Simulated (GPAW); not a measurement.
# Near-edge structure at the Sc K edge of ScHg (Pm-3m), part 2 of 3

What does one-electron theory with a core hole give for the Sc K edge of ScHg (Pm-3m)?

GPAW 26.7.0; X-ray absorption from dipole matrix elements to empty bands, plane-wave PAW LDA.

So far. Step 2 (The field without a hole): The mesh shows no gap, so the system is treated as a metal and the core electron is put at the Fermi level (neutral cell). Step 3 (Spectrum without a core hole, Sc atom 2): Main maxima below 30 eV (height): 4.1 eV (0.64), 7.5 eV (0.87), 12.9 eV (2.15) and 18.0 eV (1.03). A K edge sees empty p states. The weak features of the first eV are p character mixed into the empty d bands; the main 4p edge lies above them.

## Step 5: Spectrum with XCH, Sc atom 2

The holes are 6.0 Å apart. In GPAW the data set carries the hole's charge, so charge=0 means a charged cell and charge=-1 a neutral one. The excited electron is kept in the cell, where it fills the lowest empty states and screens the hole. After the field has converged, empty bands are computed with the density fixed and the dipole matrix elements are summed.

Input file xas.py:

```python
import numpy as np
from ase import Atoms
from ase.parallel import parprint, paropen
from gpaw import GPAW, PW, FermiDirac, Mixer, MixerDif, setup_paths
from gpaw.test import gen
setup_paths.insert(0, '.')
gen('Sc', name='fch1s', xcname='LDA', corehole=(1, 0, 1), write_xml=True)
from gpaw.mpi import world
world.barrier()

atoms = Atoms('Hg4Sc4',
    cell=[[3.48, 3.48, 3.48],
     [-3.48, 3.48, -3.48],
     [-3.48, -3.48, 3.48]],
    scaled_positions=[[0, 0, 0],
     [0, 0.5, 0.5],
     [0.5, 0, 0.5],
     [0.5, 0.5, 0],
     [0.5, 0, 0],
     [0.5, 0.5, 0.5],
     [0, 0, 0.5],
     [0, 0.5, 0]],
    pbc=True)
atoms.calc = calc = GPAW(legacy_gpaw=True, mode=PW(430, force_complex_dtype=True), xc='LDA', setups={4: 'fch1s'},
    kpts={'size': (5, 5, 5), 'gamma': True}, occupations=FermiDirac(0.1),
    charge=-1, mixer=Mixer(0.1, 5, 50), maxiter=150,
    convergence={'density': 0.0001, 'eigenstates': 1e-6}, txt='scf.txt')
energy = atoms.get_potential_energy() + calc.get_reference_energy()
ef = calc.get_fermi_level()
out = dict(energy=energy, fermi=ef, forces=atoms.get_forces().tolist())
parprint(f'all-electron energy {energy:.4f} eV, Fermi level {ef:.4f} eV')
ev = np.array([[calc.get_eigenvalues(k, s) for k in range(len(calc.get_ibz_k_points()))] for s in range(calc.get_number_of_spins())])
out['homo'], out['lumo'], out['counts'] = ev[ev < ef].max(), ev[ev > ef].min(), sorted(set((ev < ef).sum((0, 2)).tolist()))
out['filled'] = (ev[:, 0] < ef).sum(1).tolist()

from ase.units import Ha
from gpaw.xas import dipole_matrix_elements
nb = int(calc.get_number_of_electrons() / 2) + 123
top, nb = nb, nb + 8 + nb // 12
nscf = calc.fixed_density(kpts={'size': (5, 5, 5), 'gamma': True}, nbands=nb,
    convergence={'bands': top, 'eigenstates': 5e-3}, maxiter=60, txt='nscf.txt')
cell = atoms.cell.array
ops = [cell.T @ U.T @ np.linalg.inv(cell.T) for U in nscf.wfs.kd.symmetry.op_scc]
E = np.arange(-6, 34, 0.1)
fwhm = np.interp(E, [4, 25], [0.9, 3.5])
Y, X, zero, highest = 0, 0, 1e9, 1e9
for spin in range(nscf.get_number_of_spins()):
    wfs = nscf.wfs
    mine = wfs.bd.get_slice()  # this rank's bands
    A = dipole_matrix_elements(wfs.setups[4])
    eps = np.zeros((wfs.kd.nibzkpts, nb))
    d = np.zeros((3, A.shape[1], wfs.kd.nibzkpts, nb), complex)
    for kpt in wfs.kpt_u:
        if kpt.s == spin and 4 in kpt.P_ani:
            eps[kpt.k, mine] = kpt.eps_n * Ha
            d[:, :, kpt.k, mine] = (kpt.weight * wfs.nspins / 2) ** 0.5 * np.inner(A, kpt.P_ani[4])
    world.sum(eps)
    world.sum(d)
    T = np.einsum('amkn,bmkn->abkn', d, d.conj()).real
    T = sum(np.einsum('ai,ijkn,bj->abkn', R, T, R) for R in ops) / len(ops)
    empty = eps > ef
    zero, highest = min(zero, eps[empty].min()), min(highest, eps[:, top - 1].min())
    lines = [(eps, T, empty)] if spin == 0 else lines + [(eps, T, empty)]
for eps, T, empty in lines:
    f = np.einsum('aakn->akn', T).reshape(3, -1)
    x = eps.ravel() - zero
    w = np.interp(x, E, fwhm) / 2.35482
    g = np.exp(-0.5 * ((E[:, None] - x) / w) ** 2) / (w * (2 * np.pi) ** 0.5)
    Y = Y + (f * empty.ravel()) @ g.T
    X = X + (f * ~empty.ravel()) @ g.T
out.update(E=E.round(2).tolist(), xas=Y.tolist(), xes=X.tolist(), zero=zero, valid=highest - zero, nk=len(eps), nb=nb)
for i in range(0, len(E), 10):
    parprint(f'{E[i]:7.2f}', *(f'{v:10.3e}' for v in Y[:, i]))
import json
with paropen('out.json', 'w') as f:
    json.dump(out, f)
```

The run is started by

```
OMP_NUM_THREADS=1 mpirun -n 4 gpaw python xas.py
```

Numbers of over 12 decimals in the logs are rounded to 6 here.

Output:

```text
Input parameters:
  charge: -1
  convergence: {density: 0.0001,
                eigenstates: 1e-06}
  kpts: {gamma: True,
         size: (5, 5, 5)}
  maxiter: 150
  mixer: {backend: pulay,
          beta: 0.1,
          method: separate,
          nmaxold: 5,
          weight: 50}
  mode: {ecut: 430.0,
         force_complex_dtype: True,
         name: pw}
  occupations: {fixmagmom: False,
                name: fermi-dirac,
                width: 0.1}
  setups: {4: fch1s}

Initialize ...

[... PAW data sets ...]

Reference energy: -2209920.814357  # eV

Spin-paired calculation

[... convergence settings ...]
Symmetries present (total): 12
  [... symmetry matrices ...]

125 k-points: 5 x 5 x 5 Monkhorst-Pack grid
19 k-points in the irreducible part of the Brillouin zone
       k-points in crystal coordinates                weights
   0:     0.00000000    0.00000000    0.00000000          1/125
   1:     0.00000000    0.20000000    0.00000000          6/125
   2:     0.00000000    0.40000000   -0.20000000          6/125
   3:     0.00000000    0.40000000    0.00000000          6/125
   4:     0.00000000    0.40000000    0.40000000          6/125
   5:     0.20000000   -0.40000000   -0.40000000          2/125
   6:     0.20000000    0.00000000    0.00000000          6/125
   7:     0.20000000    0.20000000   -0.20000000          6/125
   8:     0.20000000    0.20000000    0.00000000         12/125
   9:     0.20000000    0.40000000   -0.20000000         12/125
          ...
  18:     0.40000000    0.40000000    0.40000000          6/125

Wave functions: Plane wave expansion
  Cutoff energy: 430.000 eV
  Number of coefficients (min, max): 3400, 3463
  Pulay-stress correction: 0.000000 eV/Ang^3 (de/decut=0.000000)
  Using FFTW library
  Wavefunction extrapolation:
    Improved wavefunction reuse through dual PAW basis

Occupation numbers: Fermi-Dirac:
  width: 0.1000  # eV

Eigensolver
   Davidson(niter=2)

Densities:
  Coarse grid: 30*30*30 grid
  Fine grid: 60*60*60 grid
  Total Charge: 0.000000

Density mixing:
  Method: separate
  Backend: pulay
  Linear mixing parameter: 0.1
  old densities: 5
  Width of damping distribution: 1.1
  Damping of long wavelength oscillations: 50

[... Hamiltonian set-up ...]
Number of atoms: 8
Number of atomic orbitals: 100
Number of bands in calculation: 75
Number of valence electrons: 117
Bands to converge: occupied

... initialized

Initializing position-dependent things.

Density initialized from atomic densities
Creating initial wave functions:
  75 bands from LCAO basis set

                 Hg
              Sc       Sc
                   Hg
            Sc
        Hg       Hg
              Sc

Atomic positions and initial magnetic moments

Positions:
   0 Hg     0.000000    0.000000    0.000000    ( 0.0000,  0.0000,  0.0000)
   1 Hg    -3.480000    0.000000    0.000000    ( 0.0000,  0.0000,  0.0000)
   2 Hg     0.000000    0.000000    3.480000    ( 0.0000,  0.0000,  0.0000)
   3 Hg     0.000000    3.480000    0.000000    ( 0.0000,  0.0000,  0.0000)
   4 Sc     1.740000    1.740000    1.740000    ( 0.0000,  0.0000,  0.0000)
   5 Sc    -1.740000    1.740000    1.740000    ( 0.0000,  0.0000,  0.0000)
   6 Sc    -1.740000   -1.740000    1.740000    ( 0.0000,  0.0000,  0.0000)
   7 Sc    -1.740000    1.740000   -1.740000    ( 0.0000,  0.0000,  0.0000)

Unit cell:
           periodic     x           y           z      points  spacing
  1. axis:    yes    3.480000    3.480000    3.480000    30     0.1640
  2. axis:    yes   -3.480000    3.480000   -3.480000    30     0.1640
  3. axis:    yes   -3.480000   -3.480000    3.480000    30     0.1640

  Lengths:   6.027537   6.027537   6.027537
  Angles:  109.471221 109.471221 109.471221

Effective grid spacing dv^(1/3) = 0.1841

iter:   1   -80.284796
iter:   2   -51.449825   +0.01  -1.13
iter:   3   -46.643579   -0.82  -1.31
iter:   4   -44.763315   -1.19  -1.43
iter:   5   -47.747786   -1.31  -1.56
iter:   6   -44.026923   -0.79  -1.42
iter:   7   -46.500057   -1.07  -1.80
iter:   8   -44.199662   -1.80  -1.40
[...]
iter:  14   -43.845330   -2.14  -2.19
iter:  15   -43.890849c  -2.13  -2.26
iter:  16   -43.826693   -1.93  -2.18
iter:  17   -43.814919   -2.75  -2.69
iter:  18   -43.811111c  -2.93  -2.59
iter:  19   -43.807616c  -3.85  -3.03
iter:  20   -43.809551c  -3.85  -3.11
iter:  21   -43.806506c  -3.97  -2.98
iter:  22   -43.805987c  -4.31  -3.17
iter:  23   -43.805785c  -4.54  -3.43
iter:  24   -43.805924c  -5.19  -3.58
iter:  25   -43.805998c  -5.46  -3.67
iter:  26   -43.806105c  -5.55  -3.84
iter:  27   -43.806076c  -6.01c -4.04c

Converged after 27 iterations.

Dipole moment: (0.000000, 0.000000, 0.000000) |e|*Ang

Energy contributions relative to reference atoms: (reference = -2209920.814357)

Kinetic:        +41.996287
Potential:      -26.695623
External:        +0.000000
XC:             -51.513550
Entropy (-ST):   -0.357366
Local:           -7.414506
SIC:             +0.000000
--------------------------
Free energy:    -43.984758
Extrapolated:   -43.806076

Showing only first 2 kpts
 Kpt  Band  Eigenvalues  Occupancy
  0    56      6.75927    1.99971
  0    57      6.75927    1.99971
  0    58      7.75093    0.50167
  0    59      7.75093    0.50167

  1    56      6.93008    1.99837
  1    57      7.00977    1.99640
  1    58      7.74057    0.54162
[...]
Fermi level: 7.64152

No gap
No difference between direct/indirect transitions

Forces in eV/Ang:
  0 Hg    0.00000    0.00000   -0.00000
  1 Hg   -0.00000   -0.00000    0.00000
  2 Hg    0.00000    0.00000    0.00000
  3 Hg    0.00000   -0.00000   -0.00000
  4 Sc    0.00000    0.00000    0.00000
  5 Sc    0.00000    0.00000   -0.00000
  6 Sc   -0.00000    0.00000    0.00000
  7 Sc   -0.00000   -0.00000    0.00000
Scalar-relativistic atomic LDA calculation for Sc (Scandium, Z=21)
Core hole in 1s state (1s occupation: 1.0)
600 radial gridpoints.
|------------------------------------------------|
|------------------------------------------------|
[... the atom generator's iteration count ...]

Energy contributions:
-------------------------
Kinetic:     +599.923904
XC:           -31.351934
Potential:  -1165.237108
-------------------------
Total:       -596.665138

state      eigenvalue         ekin         rmax
-----------------------------------------------
1s^1.0 :  -170.075968   218.559873        0.047
2s^2.0 :   -19.622389    39.292564        0.276
2p^6.0 :   -16.820642    39.107669        0.221
3s^2.0 :    -2.695770     8.374742        0.880
3p^6.0 :    -1.901345     7.380150        0.895
3d^1.0 :    -0.610272     4.556744        0.924
4s^2.0 :    -0.439327     1.272882        2.638
4p^0.0 :    -0.291045     0.931272        3.098
-----------------------------------------------
(units: Bohr and Hartree)

Generating PAW setup
Kinetic energy of the core from tauc = 534.299129
Cutoffs:
rc(s)=2.320
rc(p)=2.420
rc(d)=2.260
rc(vbar)=2.260
rc(comp)=2.320
rc(nct)=2.420

Kinetic energy of the core states: 531.791014
Charge: 1.0
Core electrons: 9.0
Valence electrons: 11.0
Pseudo-core charge: 0.000001
Shape function alpha=1.858
Pseudo-electron charge 4.365555
state    eigenvalue         norm
--------------------------------
3s(2) :    -2.695770     0.374397
4s(2) :    -0.439327     0.979167
3p(6) :    -1.901345     0.210513
4p(0) :    -0.291045     0.976764
3d(1) :    -0.610272     0.395350
*d    :     0.389728
--------------------------------

Diagonalizing with gridspacing h=0.050

state   all-electron     PAW
-------------------------------
3s:      -2.695770    -2.696238
3p:      -1.901345    -1.902305
3d:      -0.610272    -0.610960
*f:                   -0.029235
-------------------------------
all-electron energy -2209964.6204 eV, Fermi level 7.6415 eV
[...]
31.00  7.662e-07  7.662e-07  7.662e-07
  32.00  7.670e-07  7.670e-07  7.670e-07
  33.00  7.748e-07  7.748e-07  7.748e-07
```

Elapsed: 80 s, on 4 MPI ranks of Intel Xeon 6975P-C (Granite Rapids), shared host; peak memory 0.4 GiB.

The Sc K spectrum, Sc atom 2, excited-electron core hole (neutral cell) (energy from the lowest empty level; intensity scaled to a mean of 1 over the first 20 eV):

| E (eV) | intensity |
| --- | --- |
| -2.0 | 0.00 |
| -1.4 | 0.00 |
| -0.8 | 0.02 |
| -0.2 | 0.15 |
| 0.4 | 0.23 |
| 1.0 | 0.29 |
| 1.6 | 0.42 |
| 2.2 | 0.46 |
| 2.8 | 0.41 |
| 3.4 | 0.64 |
| 4.0 | 0.59 |
| 4.6 | 0.60 |
| 5.2 | 0.68 |
| 5.8 | 0.82 |
| 6.4 | 0.81 |
| 7.0 | 0.74 |
| 7.6 | 0.87 |
| 8.2 | 1.00 |
| 8.8 | 1.09 |
| 9.4 | 1.22 |
| 10.0 | 1.51 |
| 10.6 | 1.75 |
| 11.2 | 1.80 |
| 11.8 | 1.86 |
| 12.4 | 2.00 |
| 13.0 | 1.99 |
| 13.6 | 1.76 |
| 14.2 | 1.40 |
| 14.8 | 1.04 |
| 15.4 | 0.80 |
| 16.0 | 0.74 |
| 16.6 | 0.79 |
| 17.2 | 0.89 |
| 17.8 | 0.97 |
| 18.4 | 1.00 |
| 19.0 | 0.98 |
| 19.6 | 0.92 |
| 20.2 | 0.87 |
| 20.8 | 0.85 |
| 21.4 | 0.89 |
| 22.0 | 0.98 |
| 22.6 | 1.09 |
| 23.2 | 1.19 |
| 23.8 | 1.25 |
| 24.4 | 1.26 |
| 25.0 | 1.24 |
| 25.6 | 1.21 |
| 26.2 | 1.20 |
| 26.8 | 1.21 |
| 27.4 | 1.22 |
| 28.0 | 1.24 |
| 28.6 | 1.24 |
| 29.2 | 1.24 |
| 29.8 | 1.24 |
| 30.4 | 1.25 |
| 31.0 | 1.25 |
| 31.6 | 1.25 |

Main maxima below 30 eV (height): 2.0 eV (0.47), 3.5 eV (0.65), 6.1 eV (0.85), 12.7 eV (2.03), 18.5 eV (1.00) and 24.2 eV (1.26). 

The total-energy difference is 4493.93 eV. One term is added: -21.68 eV, since the hole is spin-paired here and a spin-polarised one costs that much less in the free atom (computed apart). The photon energy is then 4472.24 eV. The tabulated edge of the element is 4492 eV. The functional leaves an error in such absolute values: in the free atom LDA prices this hole 12.5 eV below PBE (computed apart), and PBE is itself good to a few eV.

## Step 6: Spectrum with FCH, Sc atom 2

The holes are 6.0 Å apart. In GPAW the data set carries the hole's charge, so charge=0 means a charged cell and charge=-1 a neutral one. The excited electron is left out and a uniform background balances the charge. After the field has converged, empty bands are computed with the density fixed and the dipole matrix elements are summed.

Changed against the first core-hole run: core hole to FCH.

Changes to xas.py since step 5:

```diff
@@ -25,3 +25,3 @@
     kpts={'size': (5, 5, 5), 'gamma': True}, occupations=FermiDirac(0.1),
-    charge=-1, mixer=Mixer(0.1, 5, 50), maxiter=150,
+    charge=0, mixer=Mixer(0.1, 5, 50), maxiter=150,
     convergence={'density': 0.0001, 'eigenstates': 1e-6}, txt='scf.txt')
```

Output:

```text
Input parameters:
  convergence: {density: 0.0001,
                eigenstates: 1e-06}
  kpts: {gamma: True,
         size: (5, 5, 5)}
  maxiter: 150
  mixer: {backend: pulay,
          beta: 0.1,
          method: separate,
          nmaxold: 5,
          weight: 50}
  mode: {ecut: 430.0,
         force_complex_dtype: True,
         name: pw}
  occupations: {fixmagmom: False,
                name: fermi-dirac,
[...]
*d    :     0.389728
--------------------------------

Diagonalizing with gridspacing h=0.050

state   all-electron     PAW
-------------------------------
3s:      -2.695770    -2.696238
3p:      -1.901345    -1.902305
3d:      -0.610272    -0.610960
*f:                   -0.029235
-------------------------------
all-electron energy -2209972.1978 eV, Fermi level 7.5110 eV
[...]
32.00  7.661e-07  7.661e-07  7.661e-07
  33.00  7.721e-07  7.721e-07  7.721e-07
[key lines of the parts left out:]
Converged after 27 iterations.
Dipole moment: (0.000000, 0.000000, 0.000000) |e|*Ang
Free energy:    -51.560238
Fermi level: 7.51098
```

The job ended after 79 s (4 MPI ranks; peak memory 0.4 GiB).

| E (eV) | first run | this run |
| --- | --- | --- |
| -2.0 | 0.00 | 0.00 |
| -1.0 | 0.00 | 0.01 |
| 0.0 | 0.20 | 0.32 |
| 1.0 | 0.29 | 0.28 |
| 2.0 | 0.47 | 0.43 |
| 3.0 | 0.48 | 0.47 |
| 4.0 | 0.59 | 0.60 |
| 5.0 | 0.66 | 0.64 |
| 6.0 | 0.85 | 0.84 |
| 7.0 | 0.74 | 0.75 |
| 8.0 | 0.96 | 0.93 |
| 9.0 | 1.12 | 1.09 |
| 10.0 | 1.51 | 1.40 |
| 11.0 | 1.79 | 1.77 |
| 12.0 | 1.91 | 1.87 |
| 13.0 | 1.99 | 2.02 |
| 14.0 | 1.53 | 1.63 |
| 15.0 | 0.95 | 1.05 |
| 16.0 | 0.74 | 0.75 |
| 17.0 | 0.86 | 0.83 |
| 18.0 | 0.99 | 0.97 |
| 19.0 | 0.98 | 1.00 |
| 20.0 | 0.89 | 0.91 |
| 21.0 | 0.86 | 0.86 |
| 22.0 | 0.98 | 0.95 |
| 23.0 | 1.16 | 1.12 |
| 24.0 | 1.25 | 1.24 |
| 25.0 | 1.24 | 1.25 |
| 26.0 | 1.20 | 1.21 |
| 27.0 | 1.22 | 1.22 |
| 28.0 | 1.24 | 1.24 |
| 29.0 | 1.24 | 1.24 |
| 30.0 | 1.24 | 1.24 |
| 31.0 | 1.25 | 1.24 |
| 32.0 | 1.25 | 1.25 |

Against the first run the r.m.s. difference is 4 %. The highest intensity below 24 eV goes from 12.7 eV (2.03) to 12.9 eV (2.02).

The photon energy of the zero moves by -0.05 eV.

## Step 7: Reference energy of the cell

The cell and mesh change for the next run, so it gets a reference energy of its own.

Input file scf.py:

```python
import numpy as np
from ase import Atoms
from ase.parallel import parprint, paropen
from gpaw import GPAW, PW, FermiDirac, Mixer, MixerDif, setup_paths
from gpaw.test import gen
setup_paths.insert(0, '.')
gen('Sc', name='nch1s', xcname='LDA', corehole=(1, 0, 0), write_xml=True)
from gpaw.mpi import world
world.barrier()

atoms = Atoms('HgSc',
    cell=[[3.48, 0, 0],
     [0, 3.48, 0],
     [0, 0, 3.48]],
    scaled_positions=[[0, 0, 0],
     [0.5, 0.5, 0.5]],
    pbc=True)
atoms.calc = calc = GPAW(legacy_gpaw=True, mode=PW(430, force_complex_dtype=True), xc='LDA', setups={1: 'nch1s'},
    kpts={'size': (7, 7, 7), 'gamma': True}, occupations=FermiDirac(0.1),
    charge=0, mixer=Mixer(0.1, 5, 50), maxiter=150,
    convergence={'density': 0.0001, 'eigenstates': 1e-6}, txt='scf.txt')
energy = atoms.get_potential_energy() + calc.get_reference_energy()
ef = calc.get_fermi_level()
out = dict(energy=energy, fermi=ef, forces=atoms.get_forces().tolist())
parprint(f'all-electron energy {energy:.4f} eV, Fermi level {ef:.4f} eV')
ev = np.array([[calc.get_eigenvalues(k, s) for k in range(len(calc.get_ibz_k_points()))] for s in range(calc.get_number_of_spins())])
out['homo'], out['lumo'], out['counts'] = ev[ev < ef].max(), ev[ev > ef].min(), sorted(set((ev < ef).sum((0, 2)).tolist()))
out['filled'] = (ev[:, 0] < ef).sum(1).tolist()
import json
with paropen('out.json', 'w') as f:
    json.dump(out, f)
```

The run is started by

```
OMP_NUM_THREADS=1 mpirun -n 4 gpaw python scf.py
```

Output:

```text
Input parameters:
  convergence: {density: 0.0001,
                eigenstates: 1e-06}
  kpts: {gamma: True,
         size: (7, 7, 7)}
  maxiter: 150
  mixer: {backend: pulay,
          beta: 0.1,
          method: separate,
          nmaxold: 5,
          weight: 50}
  mode: {ecut: 430.0,
         force_complex_dtype: True,
         name: pw}
  occupations: {fixmagmom: False,
                name: fermi-dirac,
[...]
4s(2) :    -0.157729     0.974367
3p(6) :    -1.233599     0.308068
4p(0) :    -0.055869     0.980668
3d(1) :    -0.125875     0.602148
*d    :     0.874125
--------------------------------

Diagonalizing with gridspacing h=0.050

state   all-electron     PAW
-------------------------------
3s:      -2.010394    -2.010857
3p:      -1.233599    -1.234662
3d:      -0.125875    -0.126424
*f:                    0.063053
-------------------------------
all-electron energy -553614.6447 eV, Fermi level 7.8220 eV
[key lines of the parts left out:]
Converged after 14 iterations.
Dipole moment: (0.000000, -0.000000, -0.000000) |e|*Ang
Free energy:     -8.087600
Fermi level: 7.82200
```

The job ended after 4.3 s (4 MPI ranks; peak memory 0.17 GiB; 16 s of CPU time).

(Part 2 of 3 ends here.)

[Banner, clock and machine lines of the logs are left out without a mark of their own.]

[Logs are printed without paths, hosts, clocks, repeated set-up lines and the standing remarks that a program may print on its own settings, such as how far it seeks lower states.]

[Hosts, paths, dates, database ids (printed as entryN), source tags and the programs' standing remarks are cut or masked in the printed files.]

[Lists of maxima count a maximum above −3 eV only where it reaches 4 % of the highest in the window and stands out from its surroundings by 2 % of it (1.5 % where it reaches 55 %); shoulders and weaker maxima are passed over, and of the rest the first, up to two pre-edge ones and the few strongest are named.]
